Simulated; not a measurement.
# Simulated STM of Au(110)-(1x3)-S, shortbridge site

Wanted: filled- and empty-state images of Au(110)-(1x3)-S, shortbridge site.

Method: plane-wave DFT, LDA, built-in PAW, in the first sound run; inputs show where later runs differ.

Report form: the programs' logs are mostly left out.

### Step 1. The starting structure

The cell holds 16 atoms: 15 Au and 1 S. Its edges and angles: a = 12.240 Å, b = 2.885 Å, c = 24.760 Å, α = 90.0°, β = 90.0°, γ = 90.0°. Vacuum lies along c.

### Step 2. Relaxing the slab

The structure is relaxed first, because levels and dipoles at a surface follow the positions of the outer atoms.

Contents of input.yaml:

```yaml
crystal:
  lattice:
    - [12.24, 0.0, 0.0]
    - [0.0, 2.8849956672, 0.0]
    - [0.0, 0.0, 24.7598717329]
  atoms:
    - { symbol: Au, position: [0.0, 0.0, 0.3432974165] }
    - { symbol: Au, position: [0.33333333, 0.0, 0.3432974165] }
    - { symbol: Au, position: [0.66666667, 0.0, 0.3432974165] }
    - { symbol: Au, position: [0.16666667, 0.5, 0.40155692] }
    - { symbol: Au, position: [0.5, 0.5, 0.40155692] }
    - { symbol: Au, position: [0.83333333, 0.5, 0.40155692] }
    - { symbol: Au, position: [0.0, 0.0, 0.4598164235] }
    - { symbol: Au, position: [0.33333333, 0.0, 0.4598164235] }
    - { symbol: Au, position: [0.66666667, 0.0, 0.4598164235] }
    - { symbol: Au, position: [0.16666667, 0.5, 0.518075927] }
    - { symbol: Au, position: [0.5, 0.5, 0.518075927] }
    - { symbol: Au, position: [0.83333333, 0.5, 0.518075927] }
    - { symbol: Au, position: [0.0, 0.0, 0.5763354305] }
    - { symbol: Au, position: [0.33333333, 0.0, 0.5763354305] }
    - { symbol: Au, position: [0.66666667, 0.0, 0.5763354305] }
    - { symbol: S, position: [0.0, 0.5, 0.6567025835] }
kpoints:
  mp_grid: { grid: [3, 10, 1] }
hamiltonian:
  xc: lda
scf:
  occupations: { method: fermi_dirac, width: 0.1 }
  convergence: { dr2_threshold: 1.0e-08 }
efield:
  axis: 3
  dipole_correction: true
  ramp_position: 0.97
  ramp_width: 0.06
relax:
  f_tol: 0.015
  max_steps: 90
  constraints: [{ sites: [0, 1, 2, 3, 4, 5] }]
output:
  write_potential: true
  write_density: true
  volumetric_format: npy
```

Command:

```bash
$ dft run input.yaml --threads 4 --pin off --max-ram 12288MiB --backend cpu --events-out ev --progress --plain --runs-dir out
```

The job ended after 6 min (4 threads of Arm Neoverse V1, shared host; peak memory 3.3 GiB; 23 min of CPU time).

This run has no spin polarisation although its electron count is odd.

Step by step:

```
step  energy less that of the first step (eV)  largest force component (eV/Å)
   1                                   0.0000                          1.0051
   2                                  -0.2214                          0.4723
   3                                  -0.2595                          0.1219
   4                                  -0.2620                          0.0234
   5                                  -0.2622                          0.0086
```

Forces are held to the 4 operations that the run works with; a distortion that breaks them can't arise in this run.

The atoms that moved most (Å):

```
atom      dx     dy      dz  length
Au14  -0.036  0.000  -0.221   0.224
Au15   0.036  0.000  -0.221   0.224
 S16   0.000  0.000  -0.142   0.142
 Au8   0.009  0.000  -0.077   0.077
 Au9  -0.009  0.000  -0.077   0.077
Au11   0.000  0.000   0.054   0.054
Au10  -0.029  0.000  -0.010   0.031
Au12   0.029  0.000  -0.010   0.031
```

Numbers from this step:

| Item | Value |
| --- | --- |
| energy at zero smearing | -193837.0106 eV |
| work function, upper face | 5.799 eV |
| work function, lower face | 5.381 eV |
| dipole along the normal | -0.08169 e·Å |
| step between the vacuum levels | 0.4186 eV |

The relaxation took 5 steps and lowered the energy by 0.26 eV; the largest force on the free atoms ends at 0.0086 eV/Å.

The work function of the upper face is 5.80 eV.

### Step 3. Band densities for the images

This step: plane-wave DFT, LDA, built-in PAW; Tersoff-Hamann images.

In the Tersoff-Hamann model the current follows the density of the states between the Fermi level and the bias, at the tip's place. That density is a faint tail, so the mesh is dense, empty bands are added and converged tightly, and narrow windows give the spectrum.

Contents of input.yaml:

```yaml
crystal:
  lattice:
    - [12.24, 0.0, 0.0]
    - [0.0, 2.8849956672, 0.0]
    - [0.0, 0.0, 24.7598717329]
  atoms:
    - { symbol: Au, position: [0.0, 0.0, 0.3432974165] }
    - { symbol: Au, position: [0.33333333, 0.0, 0.3432974165] }
    - { symbol: Au, position: [0.66666667, 0.0, 0.3432974165] }
    - { symbol: Au, position: [0.16666667, 0.5, 0.40155692] }
    - { symbol: Au, position: [0.5, 0.5, 0.40155692] }
    - { symbol: Au, position: [0.83333333, 0.5, 0.40155692] }
    - { symbol: Au, position: [0.0, 0.0, 0.4601082357] }
    - { symbol: Au, position: [0.3340742688, 0.0, 0.4567188776] }
    - { symbol: Au, position: [0.6659257312, 0.0, 0.4567188776] }
    - { symbol: Au, position: [0.1642876509, 0.5, 0.5176655804] }
    - { symbol: Au, position: [0.5, 0.5, 0.5202722231] }
    - { symbol: Au, position: [0.8357123491, 0.5, 0.5176655804] }
    - { symbol: Au, position: [0.0, 0.0, 0.576540574] }
    - { symbol: Au, position: [0.3303695135, 0.0, 0.5674152632] }
    - { symbol: Au, position: [0.6696304865, 0.0, 0.5674152632] }
    - { symbol: S, position: [0.0, 0.5, 0.6509736818] }
kpoints:
  mp_grid: { grid: [6, 20, 1] }
hamiltonian:
  xc: lda
scf:
  occupations: { method: fermi_dirac, width: 0.05 }
  convergence: { dr2_threshold: 1.0e-09 }
  n_extra_bands: 31
efield:
  axis: 3
  dipole_correction: true
  ramp_position: 0.97
  ramp_width: 0.06
output:
  band_densities:
    - { e_range: [-0.2, 0] }
    - { e_range: [-0.7, 0] }
    - { e_range: [-1.5, 0] }
    - { e_range: [0, 0.2] }
    - { e_range: [0, 0.7] }
    - { e_range: [0, 1.5] }
    - { e_range: [-2.0, -1.8] }
    - { e_range: [-1.8, -1.6] }
    - { e_range: [-1.6, -1.4] }
    - { e_range: [-1.4, -1.2] }
    - { e_range: [-1.2, -1.0] }
    - { e_range: [-1.0, -0.8] }
    - { e_range: [-0.8, -0.6] }
    - { e_range: [-0.6, -0.4] }
    - { e_range: [-0.4, -0.2] }
    - { e_range: [0.2, 0.4] }
    - { e_range: [0.4, 0.6] }
    - { e_range: [0.6, 0.8] }
    - { e_range: [0.8, 1.0] }
    - { e_range: [1.0, 1.2] }
    - { e_range: [1.2, 1.4] }
    - { e_range: [1.4, 1.6] }
    - { e_range: [1.6, 1.8] }
    - { e_range: [1.8, 2.0] }
  band_residual_tolerance: 0.0001
  dos: { projected: true, e_range: [-5, 4] }
  write_potential: true
  write_density: true
  volumetric_format: npy
```

Elapsed: 7.2 min, on 4 threads; peak memory 7.7 GiB; 29 min of CPU time.

Numbers from this step:

* energy at zero smearing: -193837.0299 eV
* work function, upper face: 5.829 eV
* work function, lower face: 5.387 eV
* dipole along the normal: -0.08616 e·Å
* decay constant at -0.2 V: 1.382 Å⁻¹
* decay constant at -0.7 V: 1.422 Å⁻¹
* decay constant at -1.5 V: 1.442 Å⁻¹
* decay constant at +0.2 V: 1.421 Å⁻¹
* decay constant at +0.7 V: 1.353 Å⁻¹
* decay constant at +1.5 V: 1.270 Å⁻¹
* step between the vacuum levels: 0.4415 eV

Tip height over the top atom over a1 and a2. Constant current at the density 6.587e-08 e/Å^3, sample bias +0.7 V.

Values in Å, 12 rows by 16 columns, each cell a mean:
```
5.44 5.36 5.17 4.85 4.39 3.89 3.59 3.46 3.44 3.51 3.69 4.11 4.62 5.01 5.27 5.41
5.44 5.36 5.17 4.85 4.39 3.89 3.58 3.46 3.43 3.51 3.69 4.11 4.62 5.01 5.27 5.41
5.44 5.36 5.17 4.85 4.39 3.89 3.58 3.46 3.43 3.50 3.69 4.11 4.62 5.02 5.27 5.41
5.45 5.37 5.17 4.85 4.40 3.89 3.58 3.46 3.43 3.50 3.69 4.11 4.63 5.02 5.28 5.42
5.45 5.37 5.18 4.86 4.40 3.88 3.58 3.45 3.42 3.50 3.69 4.11 4.63 5.02 5.28 5.42
5.45 5.37 5.18 4.86 4.40 3.88 3.58 3.45 3.42 3.50 3.69 4.11 4.63 5.02 5.28 5.42
5.45 5.37 5.18 4.86 4.40 3.88 3.58 3.45 3.42 3.50 3.69 4.11 4.63 5.02 5.28 5.42
5.45 5.37 5.17 4.86 4.40 3.89 3.58 3.45 3.43 3.50 3.69 4.11 4.63 5.02 5.28 5.42
5.45 5.36 5.17 4.85 4.40 3.89 3.58 3.46 3.43 3.50 3.69 4.11 4.62 5.02 5.28 5.42
5.44 5.36 5.17 4.85 4.39 3.89 3.58 3.46 3.43 3.51 3.69 4.11 4.62 5.02 5.27 5.41
5.44 5.36 5.17 4.85 4.39 3.89 3.59 3.46 3.44 3.51 3.69 4.11 4.62 5.01 5.27 5.41
5.44 5.36 5.17 4.85 4.39 3.89 3.59 3.46 3.44 3.51 3.69 4.11 4.62 5.01 5.27 5.41
```
Columns: a1 from 0 to 0.967; rows upwards: a2 from 0 to 0.95.

Tip height over the top atom over a1 and a2. Constant current at the density 3.536e-05 e/Å^3, sample bias +1.5 V.

Ten even steps from '_' (1.91 Å) to '@' (3.55 Å):
```
@@@@@@%%##++--::........______________........::--++##%%@@@@
@@@@@@%%##++--::........______________........::--++##%%@@@@
@@@@@@%%##++--::........______________........::--++##%%@@@@
@@@@@@%%##++--::........______________........::--++##%%@@@@
@@@@@@%%##++--::........______________........::--++##%%@@@@
@@@@@@%%##++--::........______________........::--++##%%@@@@
@@@@@@%%##++--::........______________........::--++##%%@@@@
@@@@@@%%##++--::........______________........::--++##%%@@@@
@@@@@@%%##++--::........______________........::--++##%%@@@@
@@@@@@%%##++--::........______________........::--++##%%@@@@
@@@@@@%%##++--::........______________........::--++##%%@@@@
@@@@@@%%##++--::........______________........::--++##%%@@@@
@@@@@@%%##++--::........______________........::--++##%%@@@@
@@@@@@%%##++--::........______________........::--++##%%@@@@
@@@@@@%%##++--::........______________........::--++##%%@@@@
@@@@@@%%##++--::........______________........::--++##%%@@@@
@@@@@@%%##++--::........______________........::--++##%%@@@@
@@@@@@%%##++--::........______________........::--++##%%@@@@
@@@@@@%%##++--::........______________........::--++##%%@@@@
@@@@@@%%##++--::........______________........::--++##%%@@@@
```
Columns: a1 from 0 to 0.967; rows upwards: a2 from 0 to 0.95.

Tip height over the top atom over a1 and a2. Constant current at the density 2.210e-07 e/Å^3, sample bias +1.5 V.

Ten even steps from '_' (4.21 Å) to '@' (5.44 Å):
```
@@@@@@%%##**++==::....__________________....::==++**##%%@@@@
@@@@@@%%##**++==::....__________________....::==++**##%%@@@@
@@@@@@%%##**++==::....__________________....::==++**##%%@@@@
@@@@@@%%##**++==::....__________________....::==++**##%%@@@@
@@@@@@%%##**++==::....__________________....::==++**##%%@@@@
@@@@@@%%##**++==::....__________________....::==++**##%%@@@@
@@@@@@%%##**++==::....__________________....::==++**##%%@@@@
@@@@@@%%##**++==::....__________________....::==++**##%%@@@@
@@@@@@%%##**++==::....__________________....::==++**##%%@@@@
@@@@@@%%##**++==::....__________________....::==++**##%%@@@@
@@@@@@%%##**++==::....__________________....::==++**##%%@@@@
@@@@@@%%##**++==::....__________________....::==++**##%%@@@@
@@@@@@%%##**++==::....__________________....::==++**##%%@@@@
@@@@@@%%##**++==::....__________________....::==++**##%%@@@@
@@@@@@%%##**++==::....__________________....::==++**##%%@@@@
@@@@@@%%##**++==::....__________________....::==++**##%%@@@@
@@@@@@%%##**++==::....__________________....::==++**##%%@@@@
@@@@@@%%##**++==::....__________________....::==++**##%%@@@@
@@@@@@%%##**++==::....__________________....::==++**##%%@@@@
@@@@@@%%##**++==::....__________________....::==++**##%%@@@@
```
Columns: a1 from 0 to 0.967; rows upwards: a2 from 0 to 0.95.

Tip height over the top atom over a1 and a2. Constant current at the density 5.385e-08 e/Å^3, sample bias -0.7 V.

Ten even steps from '0' (3.59 Å) to '9' (5.42 Å):
```
999988765321000000012356788999
999988765321000000012356788999
999988765321000000012356788999
999988765321000000012356788999
999988765321000000012356788999
999988765321000000012356788999
999988765321000000012356788999
999988765321000000012356788999
999988765321000000012356788999
999988765321000000012356788999
999988765321000000012356788999
999988765321000000012356788999
999988765321000000012356788999
999988765321000000012356788999
999988765321000000012356788999
999988765321000000012356788999
999988765321000000012356788999
999988765321000000012356788999
999988765321000000012356788999
999988765321000000012356788999
```
Columns: a1 from 0 to 0.967; rows upwards: a2 from 0 to 0.95.

Density over a1 and a2. Constant height 5 Å over the top atom, sample bias -1.5 V.

Ten even steps from '0' (0.03 × 1e-7 e/Å³) to '9' (2.06 × 1e-7 e/Å³):
```
998754211000000000000011245789
998754211000000000000011245789
998754211000000000000011245789
998754211000000000000011245789
998754311000000000000011345789
998764311000000000000011346789
998764311000000000000011346789
998764311000000000000011346789
998764311000000000000011346789
998764311000000000000011346789
998764311000000000000011346789
998764311000000000000011346789
998764311000000000000011346789
998764311000000000000011346789
998754311000000000000011345789
998754211000000000000011245789
998754211000000000000011245789
998754211000000000000011245789
998754211000000000000011245789
998754211000000000000011245789
```
Columns: a1 from 0 to 0.967; rows upwards: a2 from 0 to 0.95.

Table of local density of states 4 A over the top atom by energy, zero at the Fermi level; values in e/(Å³ eV):

```
energy (eV)  mean over the cell  over S (atom 16)  over Au (atom 13)
      -1.90              4.1e-7            1.9e-6             1.7e-6
      -1.70              5.8e-7            2.7e-6             2.4e-6
      -1.50              3.2e-7            1.3e-6             1.2e-6
      -1.30              1.9e-7            2.3e-7             2.2e-7
      -1.10              3.5e-7            9.9e-7             5.3e-7
      -0.90              4.7e-7            1.3e-6             7.1e-7
      -0.70              9.3e-7            2.7e-6             2.5e-6
      -0.50              1.2e-6            4.3e-6             3.8e-6
      -0.30              1.5e-6            5.5e-6             5.4e-6
      -0.10              1.2e-6            4.4e-6             4.2e-6
       0.10              1.3e-6            5.6e-6             4.6e-6
       0.30              9.4e-7            3.5e-6             3.3e-6
       0.50              2.2e-6            9.2e-6             9.2e-6
       0.70              1.4e-6            5.7e-6             4.9e-6
       0.90              2.9e-6            9.9e-6             1.0e-5
       1.10              1.7e-6            6.0e-6             5.2e-6
       1.30              1.0e-6            3.3e-6             2.5e-6
       1.50              3.4e-6            1.1e-5             1.1e-5
       1.70              1.9e-6            6.4e-6             5.1e-6
       1.90              2.6e-6            8.2e-6             7.5e-6
```

States from -1.5 to 0 eV. The planar mean of the window's density by height over the top atom:

```
height over the top atom (Å)  planar mean of the window's density (e/Å³)
                        1.50                                     0.00181
                        1.75                                      8.7e-4
                        2.00                                      4.2e-4
                        2.25                                      2.0e-4
                        2.50                                      9.5e-5
                        2.75                                      4.5e-5
                        3.00                                      2.2e-5
                        3.25                                      1.0e-5
                        3.50                                      5.0e-6
                        3.75                                      2.4e-6
                        4.00                                      1.2e-6
                        4.25                                      5.8e-7
                        4.50                                      2.8e-7
                        4.75                                      1.4e-7
                        5.00                                      6.8e-8
                        5.25                                      3.4e-8
                        5.50                                      1.7e-8
                        5.75                                      8.4e-9
                        6.00                                      4.2e-9
                        6.25                                      2.1e-9
                        6.50                                      1.1e-9
                        6.75                                     5.6e-10
                        7.00                                     2.9e-10
```

Projected DOS per atom over height of the atomic layer and energy from the Fermi level. Layers: Au3 Au3 Au3 Au3 Au3 S from below.

Values in states/eV, 22 rows by 6 columns, each cell a mean:
```
0.19 0.19 0.24 0.21 0.22 0.09
0.12 0.16 0.21 0.19 0.15 0.11
0.11 0.14 0.14 0.15 0.18 0.10
0.14 0.15 0.14 0.14 0.15 0.10
0.17 0.19 0.16 0.17 0.20 0.69
0.24 0.23 0.20 0.21 0.22 0.27
0.27 0.27 0.22 0.25 0.24 0.46
0.32 0.26 0.24 0.25 0.29 0.51
0.24 0.19 0.21 0.19 0.22 0.49
0.32 0.24 0.28 0.24 0.30 0.92
0.35 0.24 0.29 0.23 0.37 2.05
0.33 0.24 0.26 0.24 0.35 1.14
0.35 0.27 0.29 0.27 0.36 0.72
1.26 0.98 1.27 0.97 1.14 0.68
3.13 2.55 2.01 2.18 2.16 0.52
3.35 2.21 1.38 2.24 2.11 0.35
3.02 1.92 1.80 2.13 2.01 0.57
3.19 1.44 1.97 1.61 2.29 0.72
1.96 1.15 1.33 1.35 1.57 0.47
2.90 2.17 2.30 2.33 2.22 0.42
1.99 2.36 2.32 1.88 2.04 0.53
1.60 2.65 1.68 2.18 2.40 0.51
```
Columns: height of the atomic layer (Å) from 8.5 to 16.1 (not evenly spaced); rows upwards: energy from the Fermi level (eV) from -4.97 to 3.92.

Band density in the ca plane at fractional y = 0.500, with atoms of Au and S within 0.2 Å of it.

Ten even steps from '0' (0.00 Å⁻³) to '9' (0.12 Å⁻³), each cell a mean:
```
00000000000000000000001576310000000000000000
00000000000000000000001477310000000000000000
00000000000000000000000111100000000000000000
00000001100000010000000000000000000000000000
00000000000000000000000000000000000000000000
00000000000000000000000000000000000000000000
00000000000000000000000000000000000000000000
00000000000000000000000000000000000000000000
00000000000000000000000000000000000000000000
00000000000000000000000000000000000000000000
00000000000000000000000000000000000000000000
00000000000000011000000000000000000000000000
00000000000000000000000000000000000000000000
00000000000000000000000000000000000000000000
00000000000000000000000000000000000000000000
00000000000000000000000000000000000000000000
00000000000000000000000000000000000000000000
00000000000000000000000000000000000000000000
00000000000000000000000000000000000000000000
00000001100000010000000000000000000000000000
00000000000000010000000000000000000000000000
00000000000000000000000233100000000000000000
00000000000000000000001598410000000000000000
00000000000000000000001333200000000000000000
```
Columns run along c (16.0 Å, from fractional 0.29 to 0.94 of the cell), rows up along a (12.2 Å). Atoms in or near the plane, at fractional coordinates: Au at (0.40, 0.17), Au at (0.40, 0.50), Au at (0.40, 0.83), Au at (0.52, 0.16), Au at (0.52, 0.50), Au at (0.52, 0.84), S at (0.65, 0.00).

Band density in the ca plane at fractional y = 0.500, with atoms of Au and S within 0.2 Å of it.

Ten even steps from '0' (0.00 Å⁻³) to '9' (0.38 Å⁻³), each cell a mean:
```
00000000000000000000002577310000000000000000
00000000000000000000001477310000000000000000
00000000000000000000000111100000000000000000
00000001100000011000000000000000000000000000
00000001100000111000000000000000000000000000
00000000000000000000000000000000000000000000
00000000000000000000000000000000000000000000
00000000000000000000000000000000000000000000
00000000000000000000000000000000000000000000
00000000000000000000000000000000000000000000
00000000000000000000000000000000000000000000
00000001100000011000000000000000000000000000
00000000000000011000000000000000000000000000
00000000000000000000000000000000000000000000
00000000000000000000000000000000000000000000
00000000000000000000000000000000000000000000
00000000000000000000000000000000000000000000
00000000000000000000000000000000000000000000
00000000000000000000000000000000000000000000
00000001100000111000000000000000000000000000
00000001100000011000000000000000000000000000
00000000000000000000000233100000000000000000
00000000000000000000002699410000000000000000
00000000000000000000001333210000000000000000
```
Columns run along c (16.0 Å, from fractional 0.29 to 0.94 of the cell), rows up along a (12.2 Å). Atoms in or near the plane, at fractional coordinates: Au at (0.40, 0.17), Au at (0.40, 0.50), Au at (0.40, 0.83), Au at (0.52, 0.16), Au at (0.52, 0.50), Au at (0.52, 0.84), S at (0.65, 0.00).

(Part 1 of 2 ends here.)

[Logs are printed without paths, hosts, clocks, repeated set-up lines and the standing remarks that a program may print on its own settings, such as how far it seeks lower states.]

[Hosts, paths, dates, database ids (printed as entryN), source tags and the programs' standing remarks are cut or masked in the printed files.]
